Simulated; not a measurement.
# What other settings do to the phonons of (AgCl)2(AgBr)2 [001] superlattice, started as rocksalt type

Wanted: the effect of changed and faulty phonon settings on (AgCl)2(AgBr)2 [001] superlattice, started as rocksalt type.

Calculated with an electronic-structure code; DFT PBEsol, scalar-relativistic, plane waves, PAW.

The structure was built from a prototype and need not be the compound's stable phase.

### Step 1. Starting point

The structure is tetragonal, space group P4/nmm (No. 129). The conventional cell has a = 3.953 Å, b = 3.953 Å, c = 11.054 Å, α = 90.00°, β = 90.00°, γ = 90.00°. Nearest to Ag lie 5 Cl at 2.64 to 2.80 Å and 1 Br at 2.78 Å. Nearest to Ag lie 1 Cl at 2.74 Å and 5 Br at 2.80 to 2.90 Å. Nearest to Br lie 6 Ag at 2.78 to 2.90 Å. Nearest to Cl lie 6 Ag at 2.64 to 2.80 Å. Farther neighbours and most contacts between anions are not listed.

### Step 2. Modes at Γ

The cell comes from relaxations at this level that are not shown. The zone centre is the only wavevector solved here; it holds the modes that light can see, as far as symmetry allows. The response to a homogeneous field gives the Born charges and the dielectric tensor, and its change with displacement the Raman tensors.

The input, input.yaml:

```yaml
crystal:
  lattice:
    - [2.795268252, 2.795268252, 0.0]
    - [-2.795268252, 2.795268252, 0.0]
    - [0.0, 0.0, 11.0536083288]
  atoms:
    - { symbol: Ag, position: [0.0, 0.0, 0.0057964192] }
    - { symbol: Ag, position: [0.5, 0.5, 0.2442035808] }
    - { symbol: Ag, position: [0.0, 0.0, 0.492574834] }
    - { symbol: Ag, position: [0.5, 0.5, 0.757425166] }
    - { symbol: Br, position: [0.5, 0.5, 0.4953129618] }
    - { symbol: Br, position: [1.0, 0.0, 0.7546870382] }
    - { symbol: Cl, position: [0.5, 0.5, 0.0051055597] }
    - { symbol: Cl, position: [1.0, 0.0, 0.2448944403] }
kpoints:
  mp_grid: { grid: [8, 8, 4] }
hamiltonian:
  xc: pbesol
scf:
  occupations: { method: fixed }
output:
  eigenvalues: true
phonons:
  method: dfpt
  dielectric: true
  rigid_motions: translations
  raman: true
```

Run with:

```sh
dft run input.yaml --threads 8 --pin off --max-ram 14336MiB --backend cpu --events-out ev --progress --plain --runs-dir out
```

Numbers of over 12 decimals in the logs are rounded to 6 here.

The log of the run:

```text
Engine: dft, x86_64-unknown-linux-gnu
Pseudopotentials: kind: paw
Pseudopotential: Ag, paw, valence charge 19, recommended cutoff 420 eV (normal), Ag.paw
Pseudopotential: Br, paw, valence charge 7, recommended cutoff 420 eV (normal), Br.paw
Pseudopotential: Cl, paw, valence charge 7, recommended cutoff 420 eV (normal), Cl.paw
Functional definition: PBEsol
  exchange = pbesol_x
  correlation = pbesol_c
Crystal: 8 atoms, lattice volume = 172.735 Å³
Basis set: ecut = 420 eV, 3413 PW (Γ), exchange–correlation on 60×60×160 points (8 copies of the dense FFT grid, shifted against one another)
Bands: 63, of which v1, the nominal top of the filled ones, is band 52 counted from 1 (51 counted from 0)
Symmetry: 16 space group operations
k-points: 78 of 256 (irreducible under 2 space group operations, time reversal used)
Non-local potential: Ag, projectors of the file, l = 0: 3, l = 1: 2, l = 2: 2, l = 3: 1
Non-local potential: Br, projectors of the file, l = 0: 2, l = 1: 2, l = 2: 2
Non-local potential: Cl, projectors of the file, l = 0: 2, l = 1: 2, l = 2: 2
PAW form: soft (Blöchl's): semilocal exchange-correlation on the pseudo side does not see the compensation charge
PAW frozen core: Ag, regenerated for the run's functional, and the local potential with it (the file was generated under x = pbe(κ = 0.804, μ = 0.219515), c = pbe(β = 0.066725))
PAW frozen core: Br, regenerated for the run's functional, and the local potential with it (the file was generated under x = pbe(κ = 0.804, μ = 0.219515), c = pbe(β = 0.066725))
PAW frozen core: Cl, regenerated for the run's functional, and the local potential with it (the file was generated under x = pbe(κ = 0.804, μ = 0.219515), c = pbe(β = 0.066725))
PAW one-centre angular grid: Ag, 590 points (default); XC on 64 Gauss nodes
PAW one-centre angular grid: Br, 110 points (default); XC on 64 Gauss nodes
PAW one-centre angular grid: Cl, 110 points (default); XC on 64 Gauss nodes
Initial density: superposition of atomic densities (neutral atoms: chi_scale 0, normalization atom), corrected by the library's trained network
Initial wavefunctions: pseudopotential atomic-orbital guess
Functional: x = pbesol(κ = 0.804, μ = 0.123457), c = pbesol(β = 0.046)
SCF iter   1: F=—  HF=-37686.111050 eV  |F-HF|=—  |Δ(HF+E_count)|=         —  Δρ=6.99e-3  dr2=8.85e-2  ethr=1.77e-3  ⟨swp⟩=5.2  Hψ=15029  notcnv=0  defer=671
preconditioner: auto → Resta (q_TF=auto, 2.507 Å⁻¹)  ε∞=6.9  [insulator: Δε(μ)=0.437 eV  Ē_g=9.894 eV  n_scr=48 (ndim 8)  ℏωp=24.0 eV  f_vac=0.022  ε∞_Penn≈6.9]
SCF iter   2: F=—  HF=-37686.088409 eV  |F-HF|=—  |Δ(HF+E_count)|=   2.26e-2  Δρ=2.37e-3  dr2=1.18e-2  ethr=8.51e-5  ⟨swp⟩=2.0  Hψ=8349  notcnv=0  defer=702
SCF iter   3: F=—  HF=-37686.085376 eV  |F-HF|=—  |Δ(HF+E_count)|=   3.03e-3  Δρ=8.77e-4  dr2=1.48e-3  ethr=1.13e-5  ⟨swp⟩=2.0  Hψ=7289  notcnv=0  defer=702
SCF iter   4: F=—  HF=-37686.085268 eV  |F-HF|=—  |Δ(HF+E_count)|=   1.08e-4  Δρ=2.54e-4  dr2=9.87e-5  ethr=1.42e-6  ⟨swp⟩=2.4  Hψ=7181  notcnv=0  defer=680
SCF iter   5: F=—  HF=-37686.085334 eV  |F-HF|=—  |Δ(HF+E_count)|=   6.58e-5  Δρ=5.79e-5  dr2=5.98e-6  ethr=9.49e-8  ⟨swp⟩=2.5  Hψ=6918  notcnv=0  defer=557
SCF iter   6: F=—  HF=-37686.085372 eV  |F-HF|=—  |Δ(HF+E_count)|=   3.75e-5  Δρ=1.30e-5  dr2=2.71e-7  ethr=5.75e-9  ⟨swp⟩=2.0  Hψ=6925  notcnv=0  defer=486
SCF iter   7: F=—  HF=-37686.085372 eV  |F-HF|=—  |Δ(HF+E_count)|=   3.60e-7  Δρ=3.48e-6  dr2=1.58e-8  ethr=2.61e-10  ⟨swp⟩=2.0  Hψ=7144  notcnv=0  defer=487
SCF iter   8: F=—  HF=-37686.085372 eV  |F-HF|=—  |Δ(HF+E_count)|=   1.12e-8  Δρ=2.13e-6  dr2=6.03e-9  ethr=1.52e-11  ⟨swp⟩=2.1  Hψ=8337  notcnv=0  defer=487
SCF iter   9: F=—  HF=-37686.085372 eV  |F-HF|=—  |Δ(HF+E_count)|=   1.18e-9  Δρ=3.25e-7  dr2=1.17e-10  ethr=5.80e-12  ⟨swp⟩=2.0  Hψ=7706  notcnv=0  defer=487
SCF iter  10: F=-37686.085372 eV  HF=-37686.085372 eV  |F-HF|=1.46e-11  |Δ(HF+E_count)|=  5.82e-11  Δρ=5.72e-8  dr2=6.18e-12  ethr=1.00e-12  ⟨swp⟩=13.8  Hψ=32580  notcnv=0
SCF 1 converged in 10 iterations: F = -37686.085372 eV  dr2 = 6.18e-12
  greatest PAW one-centre occupation: 1.001 electrons in one spin orbital (limit 2), on the Ag atom at site 3 (counted from 0), in its partial waves of l = 0
DFPT response loops at Γ: preconditioner auto → Resta (q_TF=auto, 2.507 Å⁻¹)  ε∞=10.9 (no band partly filled); β = 1.00, the filter's whole step (`scf.mixing.beta` (0.50) is not read by the response loops at its default; to damp them type it under 1.00, their step now; it binds the ground state too); Broyden in place of MSR1
── the response to a field inside a basis, on 8×8×4 k-points: an SCF that follows is theirs, and a resumed run solves both again ──
Bands: 53, of which v1, the nominal top of the filled ones, is band 52 counted from 1 (51 counted from 0)
k-points: 20
Initial density: handed on by an earlier stage of this run
Initial wavefunctions: pseudopotential atomic-orbital guess (no wavefunctions were taken with the density)
Eigensolver: Dense (20 Hₖ)
SCF iter   1: F=—  HF=-37685.761449 eV  |F-HF|=—  |Δ(HF+E_count)|=         —  Δρ=8.78e-4  dr2=5.04e-4  ethr=1.00e-1
preconditioner: auto → Resta (q_TF=auto, 2.507 Å⁻¹)  ε∞=12.2  [insulator: Δε(μ)=0.751 eV  Ē_g=7.163 eV  n_scr=48 (ndim 8)  ℏωp=24.0 eV  f_vac=0.017  ε∞_Penn≈12.2]
SCF iter   2: F=—  HF=-37685.761452 eV  |F-HF|=—  |Δ(HF+E_count)|=   2.40e-6  Δρ=3.73e-4  dr2=7.93e-5  ethr=4.85e-7
SCF iter   3: F=—  HF=-37685.761498 eV  |F-HF|=—  |Δ(HF+E_count)|=   4.60e-5  Δρ=1.55e-4  dr2=2.16e-5  ethr=7.63e-8
SCF iter   4: F=—  HF=-37685.761507 eV  |F-HF|=—  |Δ(HF+E_count)|=   8.96e-6  Δρ=2.10e-5  dr2=9.00e-7  ethr=2.07e-8
SCF iter   5: F=—  HF=-37685.761507 eV  |F-HF|=—  |Δ(HF+E_count)|=   5.18e-7  Δρ=6.92e-6  dr2=7.74e-8  ethr=8.65e-10
SCF iter   6: F=—  HF=-37685.761507 eV  |F-HF|=—  |Δ(HF+E_count)|=   9.30e-8  Δρ=1.92e-6  dr2=5.78e-9  ethr=7.45e-11
SCF iter   7: F=—  HF=-37685.761507 eV  |F-HF|=—  |Δ(HF+E_count)|=   4.12e-9  Δρ=9.85e-7  dr2=1.29e-9  ethr=5.56e-12
SCF iter   8: F=-37685.761507 eV  HF=-37685.761507 eV  |F-HF|=1.46e-11  |Δ(HF+E_count)|=  5.82e-11  Δρ=1.45e-7  dr2=6.18e-11  ethr=1.24e-12
SCF 1 converged in 8 iterations: F = -37685.761507 eV  dr2 = 6.18e-11
DFPT response loops at Γ: preconditioner auto → Resta (q_TF=auto, 2.507 Å⁻¹)  ε∞=9.0 (no band partly filled); β = 1.00, the filter's whole step (`scf.mixing.beta` (0.50) is not read by the response loops at its default; to damp them type it under 1.00, their step now; it binds the ground state too); Broyden in place of MSR1
DFPT response loops at Γ: mixed as the last ones told, above
SCF converged after 10 iterations
Free energy (F): -37686.085372 eV
Harris-Foulkes:  -37686.085372 eV  (|F-HF|=1.46e-11)
Internal energy: -37686.085372 eV  (E = F + TS)
E sigma→0 (E₀):  -37686.085372 eV
Fermi energy:    8.857623 eV
--- Per-component energies (eV) ---
  E_band       = -1398.792571
  E_kinetic    = 2701.049303
  E_local      = -12890.751323  (includes V_loc(G=0)·N_el)
  E_nonlocal   = 544.621575
  E_hartree    = 5653.661595
  E_xc         = -1461.847656
  E_vxc        = -1377.612080  (∫ρ·V_xc dr)
  E_paw        = -21041.240047  (= ΣΔE_a)
  E_vpaw       = -1683.424537  (= ΣTr[D̂ρ^β])
  E_aug_tail   = 0.001385  (compensation charges beyond the density's cutoff)
  E_ewald      = -11193.212565
  E_core_change = 1.632361  (= ΣΔE_core)
  E_smearing   = -0.000000  (= −TS)
  E_closure    = 0.000000  (closes the sum)
  Σ components = -37686.085372   (vs F -37686.085372, Δ=0.00e0)
--- Band table (eV; the first three rows and the last of 78) ---
  k-point 0: bands = [... 48 lower, 6.8537, 6.8537, 7.1423, 7.1475, 9.3595, 10.4588, 12.1530, 12.2017, ... 7 higher]
  k-point 1: bands = [... 48 lower, 6.8411, 6.8411, 7.1050, 7.1132, 9.7008, 10.6016, 11.5907, 11.8541, ... 7 higher]
  k-point 2: bands = [... 48 lower, 6.8045, 6.8387, 7.0507, 7.0513, 10.4122, 10.7079, 10.9178, 11.3651, ... 7 higher]
  k-point 77: bands = [... 48 lower, 6.7914, 6.7914, 7.1781, 7.1781, 11.0480, 11.0480, 11.7086, 11.7086, ... 7 higher]
--- Phonons (Γ-DFPT): 8 representative perturbations + reference, on 78 of 256 k-points (Σ response iterations 27) ---
  k mesh reduced under 2 symmetry operations, with k and −k counted as one. Each operation leaves every solved perturbation unchanged. A smaller set is not considered because the run solves the response to a homogeneous field
  ASR residual: 2.144e-5 → 0.000e0 eV/Å²; symmetrization residual: 1.802e-5 eV/Å²
  ASR residual per site (eV/Å²): 1.00e-5 1.00e-5 2.14e-5 2.14e-5 2.07e-5 2.07e-5 2.75e-6 2.75e-6
  Γ frequencies (cm⁻¹): 0.00 0.00 0.00 21.90 21.90 22.95 22.95 29.80 29.80 46.76 76.49 83.02 88.56 88.56 101.18 111.80 111.80 113.21 113.21 122.10 126.88 126.88 160.29 191.55
  ε∞ (high-frequency dielectric tensor):
        6.016136     0.000000     0.000000
        0.000000     6.016136     0.000000
        0.000000     0.000000     6.055231
  ε⁰ (static dielectric tensor: ions relaxed, cell fixed):
       15.397489    -0.000000     0.000000
       -0.000000    15.397489    -0.000000
        0.000000    -0.000000    12.201161
  ε⁰ − ε∞ (ionic part):
        9.381353    -0.000000     0.000000
       -0.000000     9.381353    -0.000000
        0.000000    -0.000000     6.145930
  softest optical mode at Γ: 21.90 cm⁻¹; the repairs (sum rule, projections) moved no ω² at Γ by more than (1.84 cm⁻¹)²
  Born effective charges Z* (e; rows j = field, columns β = displacement):
    site 0:
         1.42965   -0.00000   -0.00000
        -0.00000    1.42965   -0.00000
         0.00000    0.00000    1.49324
    site 1:
         1.42965   -0.00000    0.00000
        -0.00000    1.42965    0.00000
        -0.00000   -0.00000    1.49324
    site 2:
         1.48574   -0.00000    0.00000
        -0.00000    1.48574   -0.00000
         0.00000    0.00000    1.40710
    site 3:
         1.48574   -0.00000    0.00000
        -0.00000    1.48574   -0.00000
        -0.00000    0.00000    1.40710
    site 4:
        -1.44070   -0.00000   -0.00000
         0.00000   -1.44070    0.00000
         0.00000    0.00000   -1.31193
    site 5:
        -1.44070    0.00000    0.00000
         0.00000   -1.44070   -0.00000
        -0.00000    0.00000   -1.31193
    site 6:
        -1.47469    0.00000    0.00000
        -0.00000   -1.47469    0.00000
         0.00000    0.00000   -1.58841
    site 7:
        -1.47469    0.00000    0.00000
        -0.00000   -1.47469   -0.00000
        -0.00000    0.00000   -1.58841
  Z* charge neutrality: 3.839e-2 e pre-enforcement
  solved inside a basis spanned on kpoints, on 8×8×4 k-points transformed towards the longest dipole: ε∞ is read to err by 3.0e-2, Z* by 2.7e-2 e (field_mesh: kpoints solves on kpoints); Z* is corrected for what the basis lacks
  Raman tensors (in the event stream and the table raman_tensors.tsv): an entry may err by 4.8e-1 Å², one of the second-order susceptibility by 1.4e-18 pm/V (basis, points and sum rule); their sum over the sites missed zero by 2.498e-16 Å² ahead of its enforcement
  optical modes at Γ without the LO–TO term, one row a degenerate level:
      ω (cm⁻¹)  modes    IR ((D/Å)²/amu)  static Raman (Å⁴/amu)  depolarisation
         21.90      2             0.0308                 0.0000               —
         22.95      2             0.0000                 0.0761           0.750
         29.80      2             0.0000                 0.0237           0.750
         46.76      1             0.0000                 0.0167           0.103
         76.49      1             1.1819                 0.0000               —
         83.02      1             0.0000                 0.2009           0.269
         88.56      2            11.0185                 0.0000               —
        101.18      1             1.7903                 0.0000               —
        111.80      2             0.0000                 0.7275           0.750
        113.21      2             0.6461                 0.0000               —
        122.10      1             0.0000                 0.4454           0.127
        126.88      2             0.0000                 0.0351           0.750
        160.29      1             3.1064                 0.0000               —
        191.55      1             0.0000                 0.0118           0.067
  optical modes at Γ + LO–TO along q̂ = [1.0000, 0.0000, 0.0000]:
      ω (cm⁻¹)  modes    IR ((D/Å)²/amu)  static Raman (Å⁴/amu)  depolarisation
         21.90      1             0.0154                 0.0000               —
         22.18      1             0.0023                 0.0000               —
         22.95      2             0.0000                 0.0761           0.750
         29.80      2             0.0000                 0.0237           0.750
         46.76      1             0.0000                 0.0167           0.103
         76.49      1             1.1819                 0.0000               —
         83.02      1             0.0000                 0.2009           0.269
         88.56      1             5.5092                 0.0000               —
        101.18      1             1.7903                 0.0000               —
        111.23      1             0.1237                 0.0000               —
        111.80      2             0.0000                 0.7275           0.750
        113.21      1             0.3231                 0.0000               —
        122.10      1             0.0000                 0.4454           0.127
        126.88      2             0.0000                 0.0351           0.750
        142.39      1             5.7217                 0.0000               —
        160.29      1             3.1064                 0.0000               —
        191.55      1             0.0000                 0.0118           0.067
  optical modes at Γ + LO–TO along q̂ = [0.0000, 1.0000, 0.0000]:
      ω (cm⁻¹)  modes    IR ((D/Å)²/amu)  static Raman (Å⁴/amu)  depolarisation
         21.90      1             0.0154                 0.0000               —
         22.18      1             0.0023                 0.0000               —
         22.95      2             0.0000                 0.0761           0.750
         29.80      2             0.0000                 0.0237           0.750
         46.76      1             0.0000                 0.0167           0.103
         76.49      1             1.1819                 0.0000               —
         83.02      1             0.0000                 0.2009           0.269
         88.56      1             5.5092                 0.0000               —
        101.18      1             1.7903                 0.0000               —
        111.23      1             0.1237                 0.0000               —
        111.80      2             0.0000                 0.7275           0.750
        113.21      1             0.3231                 0.0000               —
        122.10      1             0.0000                 0.4454           0.127
        126.88      2             0.0000                 0.0351           0.750
        142.39      1             5.7217                 0.0000               —
        160.29      1             3.1064                 0.0000               —
        191.55      1             0.0000                 0.0118           0.067
  optical modes at Γ + LO–TO along q̂ = [0.0000, 0.0000, 1.0000]:
      ω (cm⁻¹)  modes    IR ((D/Å)²/amu)  static Raman (Å⁴/amu)  depolarisation
         21.90      2             0.0308                 0.0000               —
         22.95      2             0.0000                 0.0761           0.750
         29.80      2             0.0000                 0.0237           0.750
         46.76      1             0.0000                 0.0167           0.103
         82.76      1             0.1781                 0.0000               —
         83.02      1             0.0000                 0.2009           0.269
         88.56      2            11.0185                 0.0000               —
        111.80      2             0.0000                 0.7275           0.750
        113.21      2             0.6461                 0.0000               —
        115.37      1             1.0401                 0.0000               —
        122.10      1             0.0000                 0.4454           0.127
        126.88      2             0.0000                 0.0351           0.750
        184.44      1             4.8604                 0.0000               —
        191.55      1             0.0000                 0.0118           0.067
```

The job ended after 6 min (8 threads of Intel Xeon Platinum 8259CL at 2.50GHz (Skylake/Cascade Lake), shared host; peak memory 3.6 GiB; 39 min of CPU time).

Numbers from this step:

```yaml
gap_on_the_k_mesh: 0.5018 eV
volume_per_atom: 21.59 Å³
sum_rule_residual_before_enforcement: 2.14e-5 eV/Å²
miss_of_the_charge_sum_rule: 0.03839 e
estimated_error_of_the_dielectric_tensor: 0.02962
estimated_error_of_the_born_charges: 0.02714 e
point_group: 4/mmm
highest_optical_mode_at_the_zone_centre_no_lo_to_term: 191.6 cm⁻¹
lowest_optical_zone_centre_mode: 21.9 cm⁻¹
mean_high_frequency_dielectric_constant: 6.029
largest_born_charge_third_of_the_trace: -1.513 e
mean_static_dielectric_constant: 14.33
top_of_the_zone_centre_spectrum_with_the_field: 191.6 cm⁻¹
```

Without the LO-TO term. Patterns of degenerate modes are one choice out of their space. The modes at Γ (shares of kinetic energy by element, %):

```csv
mode,frequency (cm⁻¹),symmetry,Ag %,Br %,Cl %
1,0.0,acoustic,65,24,11
2,0.0,acoustic,65,24,11
3,0.0,acoustic,65,24,11
4,21.9,Eu,77,16,7
5,21.9,Eu,77,16,7
6,22.9,Eg,74,19,7
7,22.9,Eg,74,19,7
8,29.8,Eg,80,15,5
9,29.8,Eg,80,15,5
10,46.8,A1g,86,10,4
11,76.5,A2u,83,13,4
12,83.0,A1g,87,13,0
13,88.6,Eu,25,7,68
14,88.6,Eu,25,7,68
15,101.2,A2u,43,57,0
16,111.8,Eg,27,36,38
17,111.8,Eg,27,36,38
18,113.2,Eu,33,53,14
19,113.2,Eu,33,53,14
20,122.1,A1g,19,75,6
21,126.9,Eg,19,31,50
22,126.9,Eg,19,31,50
23,160.3,A2u,9,5,85
24,191.6,A1g,8,3,89
```

Displacements in mode 5 (21.9 cm⁻¹), the largest set to 1:
```
Ag1 -0.11  1.00  0.00
Ag2 -0.11  1.00  0.00
Ag3  0.08 -0.74  0.00
Ag4  0.08 -0.74  0.00
Br5  0.07 -0.65  0.00
Br6  0.07 -0.65  0.00
Cl7 -0.07  0.68  0.00
Cl8 -0.07  0.68  0.00
```

Displacements in mode 22 (126.9 cm⁻¹), the largest set to 1:
```
Ag1  0.01  0.20  0.00
Ag2 -0.01 -0.20  0.00
Ag3  0.01  0.29  0.00
Ag4 -0.01 -0.29  0.00
Br5 -0.01 -0.52  0.00
Br6  0.01  0.52  0.00
Cl7 -0.03 -1.00  0.00
Cl8  0.03  1.00  0.00
```

Before it was imposed, the acoustic sum rule was missed by 2.1e-5 eV/Å² and the charge sum rule by 0.038 e. The charge miss is large and points to the mesh or the basis. The lowest optical mode is real, 21.9 cm⁻¹.

(Continued in part 2 of 2.)

[Logs are printed without paths, hosts, clocks, repeated set-up lines and the standing remarks that a program may print on its own settings, such as how far it seeks lower states.]

[Hosts, paths, dates, database ids (printed as entryN), source tags and the programs' standing remarks are cut or masked in the printed files.]
